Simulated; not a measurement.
# Simulated STM of Ir(110)-(1x3)-O, hollow site

What would an STM show on Ir(110)-(1x3)-O, hollow site at several biases?

Calculated with an electronic-structure code; plane-wave DFT, PBE-D3(BJ), built-in PAW, in the first sound run; inputs show where later runs differ.

### Step 1. The structure

The cell holds 16 atoms: 15 Ir and 1 O. Its edges and angles: a = 11.520 Å, b = 2.715 Å, c = 22.931 Å, α = 90.0°, β = 90.0°, γ = 90.0°. Vacuum lies along c.

### Step 2. Relaxing the slab

The structure is relaxed first, because levels and dipoles at a surface follow the positions of the outer atoms.

File input.yaml:

```yaml
crystal:
  lattice:
    - [11.52, 0.0, 0.0]
    - [0.0, 2.7152900398, 0.0]
    - [0.0, 0.0, 22.9305800795]
  atoms:
    - { symbol: Ir, position: [0.0, 0.0, 0.3706840372] }
    - { symbol: Ir, position: [0.33333333, 0.0, 0.3706840372] }
    - { symbol: Ir, position: [0.66666667, 0.0, 0.3706840372] }
    - { symbol: Ir, position: [0.16666667, 0.5, 0.4298907828] }
    - { symbol: Ir, position: [0.5, 0.5, 0.4298907828] }
    - { symbol: Ir, position: [0.83333333, 0.5, 0.4298907828] }
    - { symbol: Ir, position: [0.0, 0.0, 0.4890975283] }
    - { symbol: Ir, position: [0.33333333, 0.0, 0.4890975283] }
    - { symbol: Ir, position: [0.66666667, 0.0, 0.4890975283] }
    - { symbol: Ir, position: [0.16666667, 0.5, 0.5483042739] }
    - { symbol: Ir, position: [0.5, 0.5, 0.5483042739] }
    - { symbol: Ir, position: [0.83333333, 0.5, 0.5483042739] }
    - { symbol: Ir, position: [0.0, 0.0, 0.6075110194] }
    - { symbol: Ir, position: [0.33333333, 0.0, 0.6075110194] }
    - { symbol: Ir, position: [0.66666667, 0.0, 0.6075110194] }
    - { symbol: O, position: [0.1666666667, 0.5, 0.6293159628] }
kpoints:
  mp_grid: { grid: [3, 10, 1] }
hamiltonian:
  xc: pbe
  dispersion: d3bj
scf:
  occupations: { method: fermi_dirac, width: 0.1 }
  convergence: { dr2_threshold: 1.0e-08 }
efield:
  axis: 3
  dipole_correction: true
  ramp_position: 0.97
  ramp_width: 0.06
relax:
  f_tol: 0.015
  max_steps: 90
  constraints: [{ sites: [0, 1, 2, 3, 4, 5] }]
output:
  write_potential: true
  write_density: true
  volumetric_format: npy
```

On the command line:

```
$ dft run input.yaml --threads 4 --pin off --max-ram 12288MiB --backend cpu --events-out ev --progress --plain --runs-dir out
```

Numbers of over 12 decimals in the logs are rounded to 6 here.

Log:

```text
Engine: dft, aarch64-unknown-linux-gnu
Pseudopotentials: kind: paw
Pseudopotential: Ir, paw, valence charge 17, recommended cutoff 420 eV (normal), Ir.paw
Pseudopotential: O, paw, valence charge 6, recommended cutoff 420 eV (normal), O.paw
Functional definition: PBE
  parameter kappa = 0.804
  parameter beta = 0.066725
  exchange = pbe_x(kappa = kappa, mu = beta*pi^2/3)
  correlation = pbe_c(beta = beta)
Crystal: 16 atoms, lattice volume = 717.272 Å³
Basis set: ecut = 420 eV, 14111 PW (Γ), exchange–correlation on 160×40×320 points (8 copies of the dense FFT grid, shifted against one another)
Bands: 157, of which v1, the nominal top of the filled ones, is band 131 counted from 1 (130 counted from 0)
Symmetry: 4 space group operations
Space group: Pmm2 (ITA 25), of the structure as read, at distance tolerance 9.0e-5 Å
k-points: 12 of 30
Non-local potential: Ir, projectors of the file, l = 0: 3, l = 1: 2, l = 2: 2, l = 3: 1
Non-local potential: O, projectors of the file, l = 0: 2, l = 1: 2, l = 2: 1
PAW form: soft (Blöchl's): semilocal exchange-correlation on the pseudo side does not see the compensation charge
PAW one-centre angular grid: Ir, 590 points (default); XC on 64 Gauss nodes
PAW one-centre angular grid: O, 110 points (default); XC on 64 Gauss nodes
Initial density: superposition of atomic densities (neutral atoms: chi_scale 0, normalization atom), corrected by the library's trained network
Initial wavefunctions: pseudopotential atomic-orbital guess
Functional: x = pbe(κ = 0.804, μ = 0.219515), c = pbe(β = 0.066725)
SCF iter   1: F=—  HF=-179590.995616 eV  |F-HF|=—  |Δ(HF+E_count)|=         —  Δρ=1.11e-2  dr2=1.01e1  ethr=1.77e-3  p=-0.053 e·Å  D=-1.33e-2 V/Å  ΔV_dip=0.30 eV  dr2_dipole=3.42e0  V_vac-E_F(+/−)=4.95/4.65 eV  ⟨swp⟩=9.6  Hψ=8376  notcnv=0  defer=25
efield: sawtooth ramp at fractional position 0.9700 (set: `efield.ramp_position`, or a place that a band, a saddle search or an elastic batch's reference lends), width 0.0600; the density the first Hamiltonian is built on has a dipole p = -0.053 e·Å; the dipole correction subtracts the counter field D = -1.33e-2 V/Å, which shifts the + side's vacuum level by +0.30 eV against the − side's; the planar-averaged density in the ramp window peaks in size at 8.4e-6 e/Å³
preconditioner: auto → LDOS  [metal: Δε(μ)=0.003 eV  Ē_g=6.055 eV  σ=0.100 eV  W_gap=0.01  n_scr=112 (ndim 8)  ℏωp=16.5 eV  f_vac=0.618  D(μ)=21.02/eV (n_scr^D=112)  β→1.0]
SCF iter   2: F=—  HF=-179590.864290 eV  |F-HF|=—  |Δ(HF+E_count)|=   1.31e-1  Δρ=3.16e-3  dr2=1.35e-1  ethr=1.77e-3  p=-0.018 e·Å  D=-4.61e-3 V/Å  ΔV_dip=0.11 eV  dr2_dipole=2.14e-2  V_vac-E_F(+/−)=4.97/4.87 eV  ⟨swp⟩=2.0  Hψ=2226  notcnv=0  defer=38
SCF iter   3: F=—  HF=-179590.856739 eV  |F-HF|=—  |Δ(HF+E_count)|=   7.55e-3  Δρ=1.23e-3  dr2=1.86e-2  ethr=5.16e-5  p=-0.011 e·Å  D=-2.76e-3 V/Å  ΔV_dip=0.06 eV  dr2_dipole=2.51e-3  V_vac-E_F(+/−)=4.97/4.91 eV  ⟨swp⟩=2.0  Hψ=2853  notcnv=0  defer=43
SCF iter   4: F=—  HF=-179590.854154 eV  |F-HF|=—  |Δ(HF+E_count)|=   2.58e-3  Δρ=2.20e-4  dr2=5.88e-4  ethr=7.13e-6  p=-0.010 e·Å  D=-2.41e-3 V/Å  ΔV_dip=0.06 eV  dr2_dipole=9.10e-5  V_vac-E_F(+/−)=4.98/4.93 eV  ⟨swp⟩=2.2  Hψ=2633  notcnv=0  defer=43
SCF iter   5: F=—  HF=-179590.854244 eV  |F-HF|=—  |Δ(HF+E_count)|=   8.98e-5  Δρ=1.11e-4  dr2=2.50e-4  ethr=2.25e-7  p=-0.007 e·Å  D=-1.89e-3 V/Å  ΔV_dip=0.04 eV  dr2_dipole=9.95e-8  V_vac-E_F(+/−)=4.98/4.94 eV  ⟨swp⟩=3.1  Hψ=3751  notcnv=0  defer=43
SCF iter   6: F=—  HF=-179590.854200 eV  |F-HF|=—  |Δ(HF+E_count)|=   4.39e-5  Δρ=4.27e-5  dr2=2.88e-5  ethr=9.59e-8  p=-0.006 e·Å  D=-1.60e-3 V/Å  ΔV_dip=0.04 eV  dr2_dipole=2.63e-7  V_vac-E_F(+/−)=4.99/4.95 eV  ⟨swp⟩=2.3  Hψ=3008  notcnv=0  defer=43
SCF iter   7: F=—  HF=-179590.854297 eV  |F-HF|=—  |Δ(HF+E_count)|=   9.67e-5  Δρ=1.81e-5  dr2=4.63e-6  ethr=1.10e-8  p=-0.006 e·Å  D=-1.47e-3 V/Å  ΔV_dip=0.03 eV  dr2_dipole=1.14e-7  V_vac-E_F(+/−)=4.99/4.95 eV  ⟨swp⟩=2.2  Hψ=3098  notcnv=0  defer=43
SCF iter   8: F=—  HF=-179590.853792 eV  |F-HF|=—  |Δ(HF+E_count)|=   5.05e-4  Δρ=7.13e-6  dr2=7.78e-7  ethr=1.77e-9  p=-0.006 e·Å  D=-1.42e-3 V/Å  ΔV_dip=0.03 eV  dr2_dipole=1.21e-8  V_vac-E_F(+/−)=4.99/4.96 eV  ⟨swp⟩=2.8  Hψ=3378  notcnv=0  defer=43
SCF iter   9: F=—  HF=-179590.853793 eV  |F-HF|=—  |Δ(HF+E_count)|=   6.89e-7  Δρ=2.19e-6  dr2=9.25e-8  ethr=2.98e-10  p=-0.006 e·Å  D=-1.40e-3 V/Å  ΔV_dip=0.03 eV  dr2_dipole=1.98e-11  V_vac-E_F(+/−)=4.99/4.96 eV  ⟨swp⟩=2.1  Hψ=2733  notcnv=0  defer=43
SCF iter  10: F=—  HF=-179590.853793 eV  |F-HF|=—  |Δ(HF+E_count)|=   1.12e-7  Δρ=9.11e-7  dr2=1.11e-8  ethr=3.54e-11  p=-0.006 e·Å  D=-1.40e-3 V/Å  ΔV_dip=0.03 eV  dr2_dipole=1.67e-10  V_vac-E_F(+/−)=4.99/4.96 eV  ⟨swp⟩=2.2  Hψ=2820  notcnv=0  defer=42
SCF iter  11: F=-179590.853793 eV  HF=-179590.853793 eV  |F-HF|=2.61e-8  |Δ(HF+E_count)|=   5.79e-8  Δρ=3.36e-7  dr2=1.55e-9  ethr=3.83e-12  p=-0.006 e·Å  D=-1.39e-3 V/Å  ΔV_dip=0.03 eV  dr2_dipole=1.16e-10  V_vac-E_F(+/−)=4.99/4.96 eV  ⟨swp⟩=9.3  Hψ=12651  notcnv=0
SCF 1 converged in 11 iterations: F = -179590.853793 eV  dr2 = 1.55e-9
  greatest PAW one-centre occupation: 1.000 electrons in one spin orbital (limit 2), on the Ir atom at site 9 (counted from 0), in its partial waves of l = 0
relax step   1: F+E_penalty+E_count = -179590.85379280 eV  Δ(F+E_penalty+E_count) = +0.000e0 eV  max|allowed force component| = 3.257e0 eV/Å  Δτ_max = 0.0000 Å  (11 SCF iters, accepted)
Initial density: handed on by an earlier stage of this run
Initial wavefunctions: those handed on with the density
iter 1 solved again at ethr=2.12e-3 eV; its pass at ethr=3.10e-3 eV (dr2=5.53e0 eV) is discarded
SCF iter   1: F=—  HF=-179591.678088 eV  |F-HF|=—  |Δ(HF+E_count)|=         —  Δρ=1.31e-2  dr2=5.05e0  ethr=2.12e-3  p=-0.006 e·Å  D=-1.40e-3 V/Å  ΔV_dip=0.03 eV  dr2_dipole=1.16e0  V_vac-E_F(+/−)=4.93/4.90 eV  ⟨swp⟩=1.4  Hψ=6476  notcnv=0  defer=40
efield: sawtooth ramp at fractional position 0.9700 (set: `efield.ramp_position`, or a place that a band, a saddle search or an elastic batch's reference lends), width 0.0600; the density the first Hamiltonian is built on has a dipole p = -0.006 e·Å; the dipole correction subtracts the counter field D = -1.40e-3 V/Å, which shifts the + side's vacuum level by +0.03 eV against the − side's; the planar-averaged density in the ramp window peaks in size at 3.0e-6 e/Å³
preconditioner: auto → LDOS  [metal: Δε(μ)=0.023 eV  Ē_g=6.194 eV  σ=0.100 eV  W_gap=0.06  n_scr=112 (ndim 8)  ℏωp=16.5 eV  f_vac=0.623  D(μ)=21.26/eV (n_scr^D=114)  β→1.0]
[...]
SCF 3 converged in 9 iterations: F = -179591.558736 eV  dr2 = 8.90e-9
relax step   3: F+E_penalty+E_count = -179591.55873571 eV  Δ(F+E_penalty+E_count) = -8.599e-2 eV  max|allowed force component| = 4.909e-1 eV/Å  Δτ_max = 0.0446 Å  (9 SCF iters, accepted)
[...]
relax step   4: F+E_penalty+E_count = -179591.56453346 eV  Δ(F+E_penalty+E_count) = -5.798e-3 eV  max|allowed force component| = 1.829e-1 eV/Å  Δτ_max = 0.0298 Å  (9 SCF iters, accepted)
[...]
relax step   5: F+E_penalty+E_count = -179591.56933653 eV  Δ(F+E_penalty+E_count) = -4.803e-3 eV  max|allowed force component| = 1.742e-2 eV/Å  Δτ_max = 0.0154 Å  (8 SCF iters, accepted)
SCF iter   1: F=—  HF=-179591.569880 eV  |F-HF|=—  |Δ(HF+E_count)|=         —  Δρ=1.46e-4  dr2=2.86e-4  ethr=2.94e-7  p=-0.047 e·Å  D=-1.20e-2 V/Å  ΔV_dip=0.27 eV  dr2_dipole=2.32e-5  V_vac-E_F(+/−)=5.07/4.80 eV  ⟨swp⟩=2.8  Hψ=3363  notcnv=0  defer=44
efield: sawtooth ramp at fractional position 0.9700 (set: `efield.ramp_position`, or a place that a band, a saddle search or an elastic batch's reference lends), width 0.0600; the density the first Hamiltonian is built on has a dipole p = -0.047 e·Å; the dipole correction subtracts the counter field D = -1.20e-2 V/Å, which shifts the + side's vacuum level by +0.27 eV against the − side's; the planar-averaged density in the ramp window peaks in size at 3.5e-6 e/Å³
preconditioner: auto → LDOS  [metal: Δε(μ)=0.026 eV  Ē_g=6.138 eV  σ=0.100 eV  W_gap=0.06  n_scr=112 (ndim 8)  ℏωp=16.5 eV  f_vac=0.622  D(μ)=21.54/eV (n_scr^D=122)  β→1.0]
SCF iter   2: F=—  HF=-179591.569865 eV  |F-HF|=—  |Δ(HF+E_count)|=   1.48e-5  Δρ=5.09e-5  dr2=3.39e-5  ethr=1.09e-7  p=-0.048 e·Å  D=-1.20e-2 V/Å  ΔV_dip=0.28 eV  dr2_dipole=3.22e-7  V_vac-E_F(+/−)=5.07/4.80 eV  ⟨swp⟩=2.0  Hψ=3031  notcnv=0  defer=44
SCF iter   3: F=—  HF=-179591.569906 eV  |F-HF|=—  |Δ(HF+E_count)|=   4.15e-5  Δρ=3.64e-5  dr2=2.76e-5  ethr=1.30e-8  p=-0.048 e·Å  D=-1.20e-2 V/Å  ΔV_dip=0.28 eV  dr2_dipole=1.35e-7  V_vac-E_F(+/−)=5.07/4.80 eV  ⟨swp⟩=2.8  Hψ=3628  notcnv=0  defer=44
SCF iter   4: F=—  HF=-179591.569889 eV  |F-HF|=—  |Δ(HF+E_count)|=   1.71e-5  Δρ=7.98e-6  dr2=9.14e-7  ethr=1.06e-8  p=-0.048 e·Å  D=-1.20e-2 V/Å  ΔV_dip=0.28 eV  dr2_dipole=3.82e-8  V_vac-E_F(+/−)=5.07/4.80 eV  ⟨swp⟩=2.3  Hψ=2861  notcnv=0  defer=44
SCF iter   5: F=—  HF=-179591.569407 eV  |F-HF|=—  |Δ(HF+E_count)|=   4.82e-4  Δρ=2.75e-6  dr2=1.60e-7  ethr=3.50e-10  p=-0.048 e·Å  D=-1.20e-2 V/Å  ΔV_dip=0.28 eV  dr2_dipole=8.89e-10  V_vac-E_F(+/−)=5.07/4.80 eV  ⟨swp⟩=2.5  Hψ=3253  notcnv=0  defer=44
SCF iter   6: F=—  HF=-179591.569407 eV  |F-HF|=—  |Δ(HF+E_count)|=   1.65e-7  Δρ=8.17e-7  dr2=1.01e-8  ethr=3.83e-12  p=-0.048 e·Å  D=-1.20e-2 V/Å  ΔV_dip=0.28 eV  dr2_dipole=2.34e-13  V_vac-E_F(+/−)=5.07/4.80 eV  ⟨swp⟩=9.3  Hψ=15141  notcnv=0
SCF iter   7: F=-179591.569407 eV  HF=-179591.569407 eV  |F-HF|=5.70e-9  |Δ(HF+E_count)|=   4.07e-8  Δρ=2.38e-7  dr2=6.48e-10  ethr=3.83e-12  p=-0.048 e·Å  D=-1.20e-2 V/Å  ΔV_dip=0.28 eV  dr2_dipole=5.97e-11  V_vac-E_F(+/−)=5.07/4.80 eV  ⟨swp⟩=9.3  Hψ=12321  notcnv=0
SCF 6 converged in 7 iterations: F = -179591.569407 eV  dr2 = 6.48e-10
relax step   6: F+E_penalty+E_count = -179591.56940712 eV  Δ(F+E_penalty+E_count) = -7.059e-5 eV  max|allowed force component| = 4.888e-3 eV/Å  Δτ_max = 0.0021 Å  (7 SCF iters, accepted)
NSCF: frozen V_eff on 12 k-points
the band table was solved once a step of the walk had ended and its energy, with any forces and stress, was formed, with the checks that follow a solve (8502 applications of the Hamiltonian). They found nothing against the state; the energy, forces and stress were not computed again (output.eigenvalues in the input reference)
SCF converged after 7 iterations
Free energy (F): -179591.569407 eV
Harris-Foulkes:  -179591.569407 eV  (|F-HF|=5.70e-9)
Internal energy: -179590.870837 eV  (E = F + TS)
E sigma→0 (E₀):  -179591.220122 eV
Entropy (-TS):   -0.698570 eV (-43.661 meV/atom)
Fermi energy:    4.271848 eV
Dipole field:    D = -0.012034 V/Å  (p = -0.047701 e·Å, saw-weighted, corrected)
Work function:   Φ+ = 5.0728 eV   Φ− = 4.7969 eV
Levels:          The Fermi level and band energies are counted from a zero that moves with the ramp; work functions are not
--- Per-component energies (eV) ---
  E_band       = -6666.596047
  E_kinetic    = 9501.624874
  E_local      = -389359.395286  (includes V_loc(G=0)·N_el)
  E_nonlocal   = 1147.361825
  E_hartree    = 190066.788375
  E_xc         = -4077.244731
  E_vxc        = -4573.267148  (∫ρ·V_xc dr)
  E_paw        = -138510.259380  (= ΣΔE_a)
  E_vpaw       = -3515.853181  (= ΣTr[D̂ρ^β])
  E_aug_tail   = 0.003178  (compensation charges beyond the density's cutoff)
  E_efield     = 0.000287  (sawtooth field / dipole correction)
  E_vefield    = -0.649167  (∫n·V_field dr)
  E_ewald      = 151647.662724
  E_disp       = -7.412702  (pairwise vdW)
  E_smearing   = -0.698570  (= −TS)
  E_closure    = 0.000000  (closes the sum)
  Σ components = -179591.569407   (vs F -179591.569407, Δ=0.00e0)
--- Forces (eV/Å), atoms counted from 1 ---
  atom   1  Ir     0.02306872     0.00000000     1.13137215
  atom   2  Ir    -0.02306872     0.00000000     1.13137215
  atom   3  Ir     0.00000000     0.00000000     1.31888287
  atom   4  Ir     0.00000000     0.00000000    -1.53486278
  atom   5  Ir     0.21779906     0.00000000    -1.02454476
  atom   6  Ir    -0.21779906     0.00000000    -1.02454476
  atom   7  Ir     0.00104815     0.00000000     0.00087590
  atom   8  Ir    -0.00104815     0.00000000     0.00087590
  atom   9  Ir     0.00000000     0.00000000    -0.00259553
  atom  10  Ir     0.00000000     0.00000000     0.00337158
  atom  11  Ir     0.00447805     0.00000000     0.00107059
  atom  12  Ir    -0.00447805     0.00000000     0.00107059
  atom  13  Ir     0.00005903     0.00000000     0.00162922
  atom  14  Ir    -0.00005903     0.00000000     0.00162922
  atom  15  Ir     0.00000000     0.00000000    -0.00488835
  atom  16  O      0.00000000     0.00000000    -0.00071414
  max |Σ_I F_I| component: 1.28e-7 eV/Å
--- Band table (eV; the first three rows and the last of 12) ---
  k-point 0: bands = [... 127 lower, 3.7553, 3.8678, 3.8967, 3.9121, 4.0293, 4.2984, 4.3169, 4.4082, ... 22 higher]
  k-point 1: bands = [... 127 lower, 3.6684, 3.7090, 3.7737, 4.0455, 4.1667, 4.1720, 4.3224, 4.4011, ... 22 higher]
  k-point 2: bands = [... 127 lower, 3.5691, 3.6571, 3.8461, 3.9150, 4.0235, 4.1363, 4.2031, 4.3201, ... 22 higher]
  k-point 11: bands = [... 127 lower, 4.9019, 4.9238, 4.9731, 5.0019, 5.2029, 5.2073, 5.2790, 5.3107, ... 22 higher]
--- Relaxed structure (6 steps of the walk, 6 accepted, 0 SCFs on fresh bases) ---
  F+E_penalty+E_count = -179591.56940712 eV   max|allowed force component| = 4.888e-3 eV/Å
  atoms:
    - { symbol: Ir, position: [1.6666666657894071e-9, 0.0, 0.3706840372] }
    - { symbol: Ir, position: [0.333333, 0.0, 0.3706840372] }
    - { symbol: Ir, position: [0.666667, 0.0, 0.3706840372] }
    - { symbol: Ir, position: [0.166667, 0.5, 0.4298907828] }
    - { symbol: Ir, position: [0.500000, 0.5, 0.4298907828] }
    - { symbol: Ir, position: [0.833333, 0.5, 0.4298907828] }
    - { symbol: Ir, position: [-0.000281838, 0.0, 0.485196] }
    - { symbol: Ir, position: [0.333615, 0.0, 0.485196] }
    - { symbol: Ir, position: [0.666667, 0.0, 0.486435] }
    - { symbol: Ir, position: [0.166667, 0.5, 0.546168] }
    - { symbol: Ir, position: [0.497610, 0.5, 0.553036] }
    - { symbol: Ir, position: [0.835723, 0.5, 0.553036] }
    - { symbol: Ir, position: [0.000398783, 0.0, 0.601496] }
    - { symbol: Ir, position: [0.332935, 0.0, 0.601496] }
    - { symbol: Ir, position: [0.666667, 0.0, 0.600743] }
    - { symbol: O, position: [0.166667, 0.5, 0.633070] }
```

Wall time 4.8 min (4 threads of Arm Neoverse V1, shared host); peak memory 2.6 GiB; 18 min of CPU time.

This run has no spin polarisation although its electron count is odd.

Step by step:

```tsv
step	energy less that of the first step (eV)	largest force component (eV/Å)
1	0.0000	3.2574
2	-0.6189	1.1777
3	-0.7049	0.4909
4	-0.7107	0.1829
5	-0.7155	0.0174
6	-0.7156	0.0049
```

The run keeps the 4 symmetry operations that it works with, so distortions that break them were not tested.

The atoms that moved most (Å):

```tsv
atom	dx	dy	dz	length
Ir15	0.000	0.000	-0.155	0.155
Ir13	0.005	0.000	-0.138	0.138
Ir14	-0.005	0.000	-0.138	0.138
Ir12	0.028	0.000	0.108	0.112
Ir11	-0.028	0.000	0.108	0.112
Ir8	0.003	0.000	-0.089	0.090
Ir7	-0.003	0.000	-0.089	0.090
O16	0.000	0.000	0.086	0.086
```

This step gave:

```yaml
energy_at_zero_smearing: -179591.2201 eV
work_function_upper_face: 5.073 eV
work_function_lower_face: 4.797 eV
dipole_along_the_normal: -0.04770 e·Å
step_between_the_vacuum_levels: 0.2759 eV
```

The relaxation took 6 steps and lowered the energy by 0.72 eV; the largest force on the free atoms ends at 0.0049 eV/Å.

The work function of the upper face is 5.07 eV.

(Part 1 of 4 ends here.)

[Logs are printed without paths, hosts, clocks, repeated set-up lines and the standing remarks that a program may print on its own settings, such as how far it seeks lower states.]

[Hosts, paths, dates, database ids (printed as entryN), source tags and the programs' standing remarks are cut or masked in the printed files.]
